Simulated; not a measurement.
# How many bands does the GW gap of TeWS (2H monolayer (Janus)) need?, part 2 of 2

Wanted: a G0W0 gap for TeWS (2H monolayer (Janus)) that is converged in bands and cutoff, or an estimate of the limit.

G0W0 on PBEsol, plane waves, PAW; PAW set soft_1. Known limits of the many-body steps: not at the basis limit; coarse mesh for a sheet; no spin-orbit coupling.

So far. Step 5 (1017 empty bands, screening to 135 eV): Against the run with 6×6×1 mesh, 554 empty bands, screening to 90 eV, PAW set soft_1 files, the gap moves by +0.012 eV.

## (6) Changing the k mesh: 3×3×1 mesh, 257 empty bands, screening to 54 eV, PAW set soft_1 files

A second mesh at equal bands and cutoff isolates the sampling error. Bands and cutoff differ from the step before, so it is read against an earlier run that matches them.

input.yaml

```yaml
crystal:
  lattice:
    - [3.3167093228, 0.0, 0.0]
    - [-1.6583546614, 2.8723545305, 0.0]
    - [0.0, 0.0, 30.0]
  atoms:
    - { symbol: W, position: [0.3333333333, 0.6666666667, 0.5071411286] }
    - { symbol: S, position: [0.6666666667, 0.3333333333, 0.5563709437] }
    - { symbol: Te, position: [0.6666666667, 0.3333333333, 0.4436290563] }
  periodic: [true, true, false]
kpoints:
  mp_grid: { grid: [3, 3, 1] }
hamiltonian:
  xc: pbesol
  pseudopotentials: { kind: paw, paw: { folder: soft_1 }, xc_functional: pbe }
scf:
  occupations: { method: fixed }
gw:
  n_empty_bands: 257
  ecut_chi: 54.0
  qp_bands: [v2, c2]
  qp_kpoints: band_edges
  screening: { model: contour_deformation }
```

Started as:

```
dft run input.yaml --threads 4 --pin off --max-ram 17510MiB --backend cpu --events-out ev --progress --plain --runs-dir out
```

Numbers of over 12 decimals in the logs are rounded to 6 here.

The program printed:

```text
[...]
Crystal: 3 atoms, lattice volume = 285.803 Å³
Basis set: ecut = 420 eV, 5657 PW (Γ)
Bands: 22, of which v1, the nominal top of the filled ones, is band 18 counted from 1 (17 counted from 0)
Symmetry: 6 space group operations
[...]
k-points: 3 of 9 (time reversal used)
[...]
1    19     -3.4329   -12.9296    -3.7218   -17.2202  0.7180    -2.8488    -2.8641  root
     1    20     -2.7546   -14.8127    -3.9302   -19.4375  0.7050    -2.0306    -2.0601  root
     2    17     -7.2894   -18.7895     2.4947   -16.2973  0.6924    -7.2867    -7.2868  root
     2    18     -5.2959   -18.1317     1.0209   -17.2695  0.7127    -5.1380    -5.1372  root
     2    19     -3.6263   -14.5784    -4.1843   -19.4934  0.7029    -2.8673    -2.8957  root
     2    20     -2.5852   -13.0596    -3.8241   -17.4601  0.7150    -1.9911    -2.0088  root
[key lines of the parts left out:]
SCF converged after 11 iterations
Free energy (F): -18045.324585 eV
Fermi energy:    -5.057048 eV
```

Wall time 18 s (4 threads of Arm Neoverse V2, shared host); peak memory 1.6 GiB; 63 s of CPU time.

This step gave:

```
bands summed                                 : 275
plane waves in the screening matrix          : 209
G0W0 gap on the mesh                         : 2.070 eV
k of the valence top                         : 0, 0, 0
k of the conduction bottom                   : 0.3333, 0.3333, 0
starting gap on the mesh                     : 1.431 eV
least direct G0W0 gap on the computed points : 2.242 eV
```

Against the run with 6×6×1 mesh, 257 empty bands, screening to 54 eV, PAW set soft_1 files, the gap moves by +0.001 eV, while the start moved by +0.06 eV. A band edge is found at another k point on this mesh.

## (7) Changing the k mesh: 9×9×1 mesh, 257 empty bands, screening to 54 eV, PAW set soft_1 files

Changes to input.yaml since step 6:

```diff
@@ -11,3 +11,3 @@
 kpoints:
-  mp_grid: { grid: [3, 3, 1] }
+  mp_grid: { grid: [9, 9, 1] }
 hamiltonian:
```

The program printed:

```text
[...]
Crystal: 3 atoms, lattice volume = 285.803 Å³
Basis set: ecut = 420 eV, 5657 PW (Γ)
Bands: 22, of which v1, the nominal top of the filled ones, is band 18 counted from 1 (17 counted from 0)
Symmetry: 6 space group operations
[...]
k-points: 12 of 81 (time reversal used)
[...]
1    20     -2.2007   -12.5545    -3.6713   -16.9889  0.7311    -1.4179    -1.4377  root
[...]
11    17     -7.2916   -18.8760     2.3961   -16.3262  0.7111    -7.4457    -7.4454  root
    11    18     -5.3825   -17.7446     0.4884   -17.3426  0.7341    -5.2962    -5.2960  root
    11    19     -3.6997   -15.3095    -3.4116   -19.5155  0.7294    -2.8871    -2.9053  root
    11    20     -2.6199   -13.0089    -3.7167   -17.4597  0.7330    -1.8655    -1.8858  root
[key lines of the parts left out:]
SCF converged after 11 iterations
Free energy (F): -18045.304219 eV
Fermi energy:    -5.086406 eV
```

It took 3.5 min on 4 threads; peak memory 2 GiB; 13 min of CPU time.

Numbers from this step:

| Item | Value |
| --- | --- |
| bands summed | 275 |
| plane waves in the screening matrix | 209 |
| G0W0 gap on the mesh | 2.143 eV |
| k of the valence top | 0, 0, 0 |
| k of the conduction bottom | 0.1111, 0.2222, 0 |
| starting gap on the mesh | 1.387 eV |
| least direct G0W0 gap on the computed points | 2.391 eV |

Against the run with 3×3×1 mesh, 257 empty bands, screening to 54 eV, PAW set soft_1 files, the gap moves by +0.07 eV, while the start moved by −0.04 eV. A band edge is found at another k point on this mesh.

## (8) Convergence and cost

Times are wall times on 4 threads of Arm Neoverse V2, shared host, good to a factor of about two.

| mesh | files | frequency | bands summed | cutoff (eV) | start (eV) | G0W0 (eV) | time | host memory (GiB) |
| --- | --- | --- | --- | --- | --- | --- | --- | --- |
| 6×6×1 | PAW set soft_1 | contour deformation | 109 | 27 | 1.368 | 2.070 | 19 s | 0.93 |
| 6×6×1 | PAW set soft_1 | contour deformation | 275 | 54 | 1.368 | 2.069 | 70 s | 2.1 |
| 6×6×1 | PAW set soft_1 | contour deformation | 572 | 90 | 1.368 | 2.074 | 5.7 min | 5.6 |
| 6×6×1 | PAW set soft_1 | contour deformation | 1035 | 135 | 1.368 | 2.086 | 25 min | 12 |
| 3×3×1 | PAW set soft_1 | contour deformation | 275 | 54 | 1.431 | 2.070 | 18 s | 1.6 |
| 9×9×1 | PAW set soft_1 | contour deformation | 275 | 54 | 1.387 | 2.143 | 3.5 min | 2.0 |

The parts of the quasiparticle energy at the two band edges (eV; QP = start + Σx + Σc − Vxc):

```
       run               edge  start      Σx     Σc     Vxc     Z     QP
 109 bands        valence top  -5.09  -17.66   1.28  -16.71  0.74  -4.75
 109 bands  conduction bottom  -3.72  -13.16  -2.88  -17.08  0.75  -2.68
 275 bands        valence top  -5.09  -17.66   0.94  -16.71  0.73  -5.09
 275 bands  conduction bottom  -3.72  -13.16  -3.22  -17.08  0.74  -3.02
 572 bands        valence top  -5.09  -17.66   0.72  -16.71  0.72  -5.32
 572 bands  conduction bottom  -3.72  -13.16  -3.44  -17.08  0.74  -3.24
1035 bands        valence top  -5.09  -17.66   0.58  -16.71  0.72  -5.46
1035 bands  conduction bottom  -3.72  -13.16  -3.57  -17.08  0.73  -3.37
```

## (9) What came out

```json
{
  "109 bands, 27 eV": "2.070 eV",
  "275 bands, 54 eV": "2.069 eV",
  "572 bands, 90 eV": "2.074 eV",
  "1035 bands, 135 eV": "2.086 eV",
  "estimated limit in bands and cutoff": "2.10 eV",
  "mesh and start": "6×6×1, PBEsol"
}
```

In words: A line in one over the bands through the two highest rungs gives 2.10 eV, +0.01 eV from the top rung; the pair below gives 2.08 eV, in fair agreement. The rungs stand 0.03 eV (109 bands), 0.03 eV (275 bands), 0.03 eV (572 bands) and 0.01 eV (1035 bands) from it. From 109 to 1035 bands the gap moves by +0.02 eV while the time grows 79-fold. Σc changes by −0.71 eV at the valence top and −0.69 eV at the conduction bottom, so the levels themselves move more than the gap between them. On the 3×3×1 mesh in place of 6×6×1 the gap differs by +0.001 eV, of which +0.06 eV is already in the start. On the 9×9×1 mesh in place of 6×6×1 the gap differs by +0.07 eV, of which +0.02 eV is already in the start. The mesh in the plane is coarse for a sheet; gap and any exciton binding can still move on denser ones. The many-body steps are scalar-relativistic: spin-orbit coupling is not in them.

[Paths, hosts, dates, memory and timing lines, banners, echoed tables and standing remarks are left out of the program output.]

[Logs are printed without paths, hosts, clocks, repeated set-up lines and the standing remarks that a program may print on its own settings, such as how far it seeks lower states.]

[Runs of the session that timed out or met a known fault of the program may be left out.]

[Cells called generated may have been cut or substituted from an entry of the Crystallography Open Database or the Materials Project.]

[Hosts, paths, dates, database ids (printed as entryN), source tags and the programs' standing remarks are cut or masked in the printed files.]
